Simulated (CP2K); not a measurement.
# Inner-shell spectrum of 4-formylpyridine, part 2 of 2

Wanted: line positions and strengths at the C K edge of 4-formylpyridine.

CP2K 2026.2; core excitations of 4-formylpyridine by linear-response TDDFT with core-valence separation.

So far. Step 2 (Geometry): The optimisation converged. Bond lengths (Å): O1–C2 1.223, C2–C3 1.484, C3–C4 1.399, C3–C8 1.401, C4–C5 1.397, C5–N6 1.343, N6–C7 1.348, C7–C8 1.393, C–H 1.089 to 1.118.

## (4) GW2X correction, C K edge

Level of this step: core excitations by linear-response TDDFT with core-valence separation, all-electron GAPW, PBEh(45%), GW2X correction of the core level (CP2K).

Changed: GW2X switched on. The orbitals of the earlier run with this functional and basis are copied in, so most of the SCF is skipped.

File run.inp:

```
&GLOBAL
  PROJECT mol
  RUN_TYPE ENERGY
  PRINT_LEVEL LOW
  PREFERRED_DIAG_LIBRARY SCALAPACK
&END GLOBAL
&FORCE_EVAL
  &DFT
    BASIS_SET_FILE_NAME EMSL_BASIS_SETS
    POTENTIAL_FILE_NAME POTENTIAL
    AUTO_BASIS RI_XAS MEDIUM
    CHARGE 0
    &MGRID
      CUTOFF 300
      REL_CUTOFF 50
      NGRIDS 5
    &END MGRID
    &QS
      METHOD GAPW
    &END QS
    &POISSON
      PERIODIC NONE
      PSOLVER WAVELET
    &END POISSON
    &SCF
      SCF_GUESS RESTART
      EPS_SCF 1.0E-07
      MAX_SCF 60
    &END SCF
    &XC
      &XC_FUNCTIONAL
        &HYB_GGA_XC_PBEH
          _BETA 0.45
        &END HYB_GGA_XC_PBEH
      &END XC_FUNCTIONAL
      &HF
        FRACTION 0.45
        &MEMORY
          MAX_MEMORY 4800
        &END MEMORY
      &END HF
    &END XC
    &XAS_TDP
      &DONOR_STATES
        DEFINE_EXCITED BY_INDEX
        ATOM_LIST 2 3 4 5
        STATE_TYPES 1s 1s 1s 1s
        N_SEARCH 8
        LOCALIZE
      &END DONOR_STATES
      TAMM_DANCOFF T
      N_EXCITED 30
      GRID C 150 200
      &KERNEL
        RI_REGION 3
        &XC_FUNCTIONAL
          &HYB_GGA_XC_PBEH
            _BETA 0.45
          &END HYB_GGA_XC_PBEH
        &END XC_FUNCTIONAL
        &EXACT_EXCHANGE
          FRACTION 0.45
        &END EXACT_EXCHANGE
      &END KERNEL
      &GW2X
      &END GW2X
    &END XAS_TDP
    &LOCALIZE
    &END LOCALIZE
  &END DFT
  &SUBSYS
    &CELL
      ABC 13 13 13
      PERIODIC NONE
    &END CELL
    &TOPOLOGY
      &CENTER_COORDINATES
      &END CENTER_COORDINATES
    &END TOPOLOGY
    &COORD
      O     2.842512    0.988642    0.051761
      C     2.145363   -0.011354   -0.045163
      C     0.661802    0.003370   -0.019144
      C    -0.056412   -1.194243   -0.106469
      C    -1.451890   -1.139516   -0.065006
      N    -2.143946    0.006101    0.051248
      C    -1.438845    1.152138    0.129950
      C    -0.047308    1.205672    0.100477
      H     2.607165   -1.022859   -0.158664
      H     0.462901   -2.149400   -0.201928
      H    -2.046809   -2.053784   -0.127188
      H    -2.029011    2.066761    0.221957
      H     0.494477    2.148472    0.168168
    &END COORD
    &KIND O
      BASIS_SET aug-cc-pVDZ
      POTENTIAL ALL
    &END KIND
    &KIND C
      BASIS_SET aug-cc-pVDZ
      POTENTIAL ALL
    &END KIND
    &KIND N
      BASIS_SET aug-cc-pVDZ
      POTENTIAL ALL
    &END KIND
    &KIND H
      BASIS_SET aug-cc-pVDZ
      POTENTIAL ALL
    &END KIND
  &END SUBSYS
&END FORCE_EVAL
```

On the command line:

```bash
$ OMP_NUM_THREADS=2 cp2k.psmp -i run.inp -o run.out
```

Numbers of over 12 decimals in the logs are rounded to 6 here.

The program printed:

```text
 [... SCF ...]
 Total energy:                                              -361.254563
 [...]
  # Start of calculations for donor state of type 1s for atom   3 of kind C
    The following localized MO(s) have been associated with the donor state(s)
    based on the overlap with the components of a minimal STO basis:
                                             Spin   MO index     overlap(sum)
                                                1          6          0.97872
    The next best overlap for spin 1 is 0.00000 for MO with index    1
    Mulliken population analysis retricted to the associated MO(s) yields:
                                                  Spin  MO index     charge
                                                     1         6      0.977
    - GW2X correction for donor MO with spin  1 and MO index    6:
                             iteration                convergence (eV)
                                     1                       11.379336
                                     2                        2.110879
                                     3                        0.028412
                                     4                        0.000005
      Final GW2X shift for this donor MO (eV):   5.588564
    Calculations done:
    First singlet XAS excitation energy (eV):                286.528015
    Ionization potentials for XPS (GW2X):                    292.810144
  # Start of calculations for donor state of type 1s for atom   4 of kind C
    The following localized MO(s) have been associated with the donor state(s)
    based on the overlap with the components of a minimal STO basis:
                                             Spin   MO index     overlap(sum)
                                                1          7          0.97188
    The next best overlap for spin 1 is 0.00000 for MO with index    1
    Mulliken population analysis retricted to the associated MO(s) yields:
                                                  Spin  MO index     charge
                                                     1         7      0.970
    - GW2X correction for donor MO with spin  1 and MO index    7:
                             iteration                convergence (eV)
[...]
Final GW2X shift for this donor MO (eV):   5.805787
    Calculations done:
    First singlet XAS excitation energy (eV):                286.754999
    Ionization potentials for XPS (GW2X):                    292.815675
  # Computing the RI 3-center Exchange integrals for batch    2(/   2) of 2 atoms of kind: C
  # Start of calculations for donor state of type 1s for atom   2 of kind C
    The following localized MO(s) have been associated with the donor state(s)
    based on the overlap with the components of a minimal STO basis:
                                             Spin   MO index     overlap(sum)
                                                1          3          0.99142
    The next best overlap for spin 1 is 0.00000 for MO with index    1
    Mulliken population analysis retricted to the associated MO(s) yields:
                                                  Spin  MO index     charge
                                                     1         3      0.991
    - GW2X correction for donor MO with spin  1 and MO index    3:
                             iteration                convergence (eV)
[...]
Final GW2X shift for this donor MO (eV):   6.718461
    Calculations done:
    First singlet XAS excitation energy (eV):                288.121703
    Ionization potentials for XPS (GW2X):                    295.733878
  # Start of calculations for donor state of type 1s for atom   5 of kind C
    The following localized MO(s) have been associated with the donor state(s)
    based on the overlap with the components of a minimal STO basis:
                                             Spin   MO index     overlap(sum)
                                                1          4          0.98389
    The next best overlap for spin 1 is 0.00000 for MO with index    1
    Mulliken population analysis retricted to the associated MO(s) yields:
                                                  Spin  MO index     charge
                                                     1         4      0.983
    - GW2X correction for donor MO with spin  1 and MO index    4:
                             iteration                convergence (eV)
[...]
3                        0.031163
                                     4                        0.000006
      Final GW2X shift for this donor MO (eV):   5.790362
    Calculations done:
    First singlet XAS excitation energy (eV):                287.405010
    Ionization potentials for XPS (GW2X):                    293.323494
  !===========================================================================!
  !     End of TDDFPT driven X-rays absorption spectroscopy calculations      !
  !===========================================================================!
 ENERGY| Total FORCE_EVAL ( QS ) energy [hartree]           -359.443959
```

Wall time 52 s (2 threads of Arm Neoverse V1, shared host); peak memory 2.9 GiB.

The closing ENERGY line (-359.444 Ha) differs from the SCF total energy (-361.255 Ha); it is printed after the GW2X step and isn't used here.

Against PBEh(45%) in aug-cc-pVDZ, the leading lines move by +6.72 eV (C2, to 288.12), +5.59 eV (C3, to 286.53), +5.80 eV (C4, to 286.75) and +5.78 eV (C5, to 287.40).

| atom | GW2X shift (eV) | core ionisation energy (eV) | leading line (eV) | term value (eV) |
| --- | --- | --- | --- | --- |
| C2 | 6.72 | 295.73 | 288.12 | 7.61 |
| C3 | 5.59 | 292.81 | 286.53 | 6.28 |
| C4 | 5.81 | 292.82 | 286.75 | 6.07 |
| C5 | 5.79 | 293.32 | 287.40 | 5.92 |

## (5) Another functional, C K edge

Changed: functional from PBEh(45%) to PBEh(60%).

File run.inp:

```
&GLOBAL
  PROJECT mol
  RUN_TYPE ENERGY
  PRINT_LEVEL LOW
  PREFERRED_DIAG_LIBRARY SCALAPACK
&END GLOBAL
&FORCE_EVAL
  &DFT
    BASIS_SET_FILE_NAME EMSL_BASIS_SETS
    POTENTIAL_FILE_NAME POTENTIAL
    AUTO_BASIS RI_XAS MEDIUM
    CHARGE 0
    &MGRID
      CUTOFF 300
      REL_CUTOFF 50
      NGRIDS 5
    &END MGRID
    &QS
      METHOD GAPW
    &END QS
    &POISSON
      PERIODIC NONE
      PSOLVER WAVELET
    &END POISSON
    &SCF
      SCF_GUESS ATOMIC
      EPS_SCF 1.0E-07
      MAX_SCF 60
    &END SCF
    &XC
      &XC_FUNCTIONAL
        &HYB_GGA_XC_PBEH
          _BETA 0.60
        &END HYB_GGA_XC_PBEH
      &END XC_FUNCTIONAL
      &HF
        FRACTION 0.6
        &MEMORY
          MAX_MEMORY 4800
        &END MEMORY
      &END HF
    &END XC
    &XAS_TDP
      &DONOR_STATES
        DEFINE_EXCITED BY_INDEX
        ATOM_LIST 2 3 4 5
        STATE_TYPES 1s 1s 1s 1s
        N_SEARCH 8
        LOCALIZE
      &END DONOR_STATES
      TAMM_DANCOFF T
      N_EXCITED 30
      GRID C 150 200
      &KERNEL
        RI_REGION 3
        &XC_FUNCTIONAL
          &HYB_GGA_XC_PBEH
            _BETA 0.60
          &END HYB_GGA_XC_PBEH
        &END XC_FUNCTIONAL
        &EXACT_EXCHANGE
          FRACTION 0.6
        &END EXACT_EXCHANGE
      &END KERNEL
    &END XAS_TDP
    &LOCALIZE
    &END LOCALIZE
  &END DFT
  &SUBSYS
    &CELL
      ABC 13 13 13
      PERIODIC NONE
    &END CELL
    &TOPOLOGY
      &CENTER_COORDINATES
      &END CENTER_COORDINATES
    &END TOPOLOGY
    &COORD
      O     2.842512    0.988642    0.051761
      C     2.145363   -0.011354   -0.045163
      C     0.661802    0.003370   -0.019144
      C    -0.056412   -1.194243   -0.106469
      C    -1.451890   -1.139516   -0.065006
      N    -2.143946    0.006101    0.051248
      C    -1.438845    1.152138    0.129950
      C    -0.047308    1.205672    0.100477
      H     2.607165   -1.022859   -0.158664
      H     0.462901   -2.149400   -0.201928
      H    -2.046809   -2.053784   -0.127188
      H    -2.029011    2.066761    0.221957
      H     0.494477    2.148472    0.168168
    &END COORD
    &KIND O
      BASIS_SET aug-cc-pVDZ
      POTENTIAL ALL
    &END KIND
    &KIND C
      BASIS_SET aug-cc-pVDZ
      POTENTIAL ALL
    &END KIND
    &KIND N
      BASIS_SET aug-cc-pVDZ
      POTENTIAL ALL
    &END KIND
    &KIND H
      BASIS_SET aug-cc-pVDZ
      POTENTIAL ALL
    &END KIND
  &END SUBSYS
&END FORCE_EVAL
```

The program printed:

```text
 [... SCF ...]
 Total energy:                                              -361.271926
 [...]
  # Start of calculations for donor state of type 1s for atom   3 of kind C
    The following localized MO(s) have been associated with the donor state(s)
    based on the overlap with the components of a minimal STO basis:
                                             Spin   MO index     overlap(sum)
                                                1          6          0.98232
[...]
Mulliken population analysis retricted to the associated MO(s) yields:
                                                  Spin  MO index     charge
                                                     1         4      0.986
    Calculations done:
    First singlet XAS excitation energy (eV):                285.621676
  !===========================================================================!
  !     End of TDDFPT driven X-rays absorption spectroscopy calculations      !
  !===========================================================================!
 ENERGY| Total FORCE_EVAL ( QS ) energy [hartree]           -361.271926
```

Run time: 2.1 min. Hardware: 2 threads; peak memory 2.6 GiB.

Against PBEh(45%) in aug-cc-pVDZ, the leading lines move by +3.76 eV (C2, to 285.16), +4.21 eV (C3, to 285.15), +4.16 eV (C4, to 285.11) and +4.00 eV (C5, to 285.62); the strength of C2's goes from 0.0603 to 0.0710. The next line of C2 over the strength cut lies 6.31 eV higher, against 4.94.

## (6) Another basis, C K edge

Changed: basis from aug-cc-pVDZ to 6-31G*.

File run.inp:

```
&GLOBAL
  PROJECT mol
  RUN_TYPE ENERGY
  PRINT_LEVEL LOW
  PREFERRED_DIAG_LIBRARY SCALAPACK
&END GLOBAL
&FORCE_EVAL
  &DFT
    BASIS_SET_FILE_NAME EMSL_BASIS_SETS
    POTENTIAL_FILE_NAME POTENTIAL
    AUTO_BASIS RI_XAS MEDIUM
    CHARGE 0
    &MGRID
      CUTOFF 300
      REL_CUTOFF 50
      NGRIDS 5
    &END MGRID
    &QS
      METHOD GAPW
    &END QS
    &POISSON
      PERIODIC NONE
      PSOLVER WAVELET
    &END POISSON
    &SCF
      SCF_GUESS ATOMIC
      EPS_SCF 1.0E-07
      MAX_SCF 60
    &END SCF
    &XC
      &XC_FUNCTIONAL
        &HYB_GGA_XC_PBEH
          _BETA 0.45
        &END HYB_GGA_XC_PBEH
      &END XC_FUNCTIONAL
      &HF
        FRACTION 0.45
        &MEMORY
          MAX_MEMORY 4800
        &END MEMORY
      &END HF
    &END XC
    &XAS_TDP
      &DONOR_STATES
        DEFINE_EXCITED BY_INDEX
        ATOM_LIST 2 3 4 5
        STATE_TYPES 1s 1s 1s 1s
        N_SEARCH 8
        LOCALIZE
      &END DONOR_STATES
      TAMM_DANCOFF T
      N_EXCITED 30
      GRID C 150 200
      &KERNEL
        RI_REGION 3
        &XC_FUNCTIONAL
          &HYB_GGA_XC_PBEH
            _BETA 0.45
          &END HYB_GGA_XC_PBEH
        &END XC_FUNCTIONAL
        &EXACT_EXCHANGE
          FRACTION 0.45
        &END EXACT_EXCHANGE
      &END KERNEL
    &END XAS_TDP
    &LOCALIZE
    &END LOCALIZE
  &END DFT
  &SUBSYS
    &CELL
      ABC 13 13 13
      PERIODIC NONE
    &END CELL
    &TOPOLOGY
      &CENTER_COORDINATES
      &END CENTER_COORDINATES
    &END TOPOLOGY
    &COORD
      O     2.842512    0.988642    0.051761
      C     2.145363   -0.011354   -0.045163
      C     0.661802    0.003370   -0.019144
      C    -0.056412   -1.194243   -0.106469
      C    -1.451890   -1.139516   -0.065006
      N    -2.143946    0.006101    0.051248
      C    -1.438845    1.152138    0.129950
      C    -0.047308    1.205672    0.100477
      H     2.607165   -1.022859   -0.158664
      H     0.462901   -2.149400   -0.201928
      H    -2.046809   -2.053784   -0.127188
      H    -2.029011    2.066761    0.221957
      H     0.494477    2.148472    0.168168
    &END COORD
    &KIND O
      BASIS_SET 6-31G*
      POTENTIAL ALL
    &END KIND
    &KIND C
      BASIS_SET 6-31G*
      POTENTIAL ALL
    &END KIND
    &KIND N
      BASIS_SET 6-31G*
      POTENTIAL ALL
    &END KIND
    &KIND H
      BASIS_SET 6-31G*
      POTENTIAL ALL
    &END KIND
  &END SUBSYS
&END FORCE_EVAL
```

The program printed:

```text
 [... SCF ...]
 Total energy:                                              -361.202339
 [...]
  # Start of calculations for donor state of type 1s for atom   3 of kind C
    The following localized MO(s) have been associated with the donor state(s)
    based on the overlap with the components of a minimal STO basis:
                                             Spin   MO index     overlap(sum)
                                                1          6          0.99762
[...]
Mulliken population analysis retricted to the associated MO(s) yields:
                                                  Spin  MO index     charge
                                                     1         4      1.000
    Calculations done:
    First singlet XAS excitation energy (eV):                281.631989
  !===========================================================================!
  !     End of TDDFPT driven X-rays absorption spectroscopy calculations      !
  !===========================================================================!
 ENERGY| Total FORCE_EVAL ( QS ) energy [hartree]           -361.202339
```

The job ended after 40 s (2 threads; peak memory 1.3 GiB; 69 s of CPU time).

Against PBEh(45%) in aug-cc-pVDZ, the leading lines move by +0.02 eV (C2, to 281.42), +0.02 eV (C3, to 280.96), +0.06 eV (C4, to 281.01) and +0.01 eV (C5, to 281.63). The next line of C2 over the strength cut lies 5.07 eV higher, against 4.94.

| atom | energy (eV) | states | strength, one atom |
| --- | --- | --- | --- |
| C2 (bonded to C, O and H) | 281.42 | 1 | 0.0597 |
|  | 286.49 | 1 | 0.0117 |
|  | 288.00 | 1 | 0.0364 |
|  | 289.89 | 1 | 0.0181 |
| C3 (bonded to 3 C) | 280.96 | 1 | 0.0350 |
|  | 283.79 | 1 | 0.0015 |
|  | 284.42 | 1 | 0.0215 |
|  | 287.45 | 1 | 0.0169 |
| C4 (bonded to 2 C and H) | 281.01 | 1 | 0.0457 |
|  | 282.88 | 1 | 0.0062 |
|  | 285.93 | 1 | 0.0308 |
|  | 288.13 | 1 | 0.0065 |
| C5 (bonded to C, N and H) | 281.63 | 1 | 0.0506 |
|  | 283.18 | 1 | 0.0055 |
|  | 286.33 | 1 | 0.0033 |
|  | 286.82 | 1 | 0.0307 |

## (7) The C K edge level by level

| level | exact exchange (%) | C2 (eV) | C3 (eV) | C4 (eV) | C5 (eV) |
| --- | --- | --- | --- | --- | --- |
| PBEh(45%) | 45 | 281.40 | 280.94 | 280.95 | 281.62 |
| PBEh(60%) | 60 | 285.16 | 285.15 | 285.11 | 285.62 |
| PBEh(45%) + GW2X | 45 | 288.12 | 286.53 | 286.75 | 287.40 |

Leading lines.

## (8) Outcome

- C 1s ionisation energy, PBEh(45%) + GW2X: C2 295.73, C3 292.81, C4 292.82 and C5 293.32 eV
- C K edge, leading lines, PBEh(45%) + GW2X: C2 288.12 eV, C3 286.53 eV, C4 286.75 eV and C5 287.40 eV

At the C K edge the leading line of C2 moves from 281.4 eV (PBEh(45%)) to 285.2 eV (PBEh(60%)); with GW2X it lies at 288.1 eV (PBEh(45%)). At PBEh(45%) + GW2X the leading lines run from C3 (bonded to 3 C) to C2 (bonded to C, O and H) over 1.59 eV. Lines are vertical, at one geometry, with no vibrational structure. GW2X ionisation energies and lines can be off by 1 to 2 eV either way, and a good line position may hide errors that cancel. Atoms with the same bonds but other surroundings in this conformer are left out. These values hold no scalar relativity, about 0.1 eV for C 1s. Rydberg lines, and the discretised continuum above threshold, depend on the basis and the box.

[Banner, clock and machine lines of the logs are left out without a mark of their own.]

[Logs are printed without paths, hosts, clocks, repeated set-up lines and the standing remarks that a program may print on its own settings, such as how far it seeks lower states.]

[Hosts, paths, dates, database ids (printed as entryN), source tags and the programs' standing remarks are cut or masked in the printed files.]
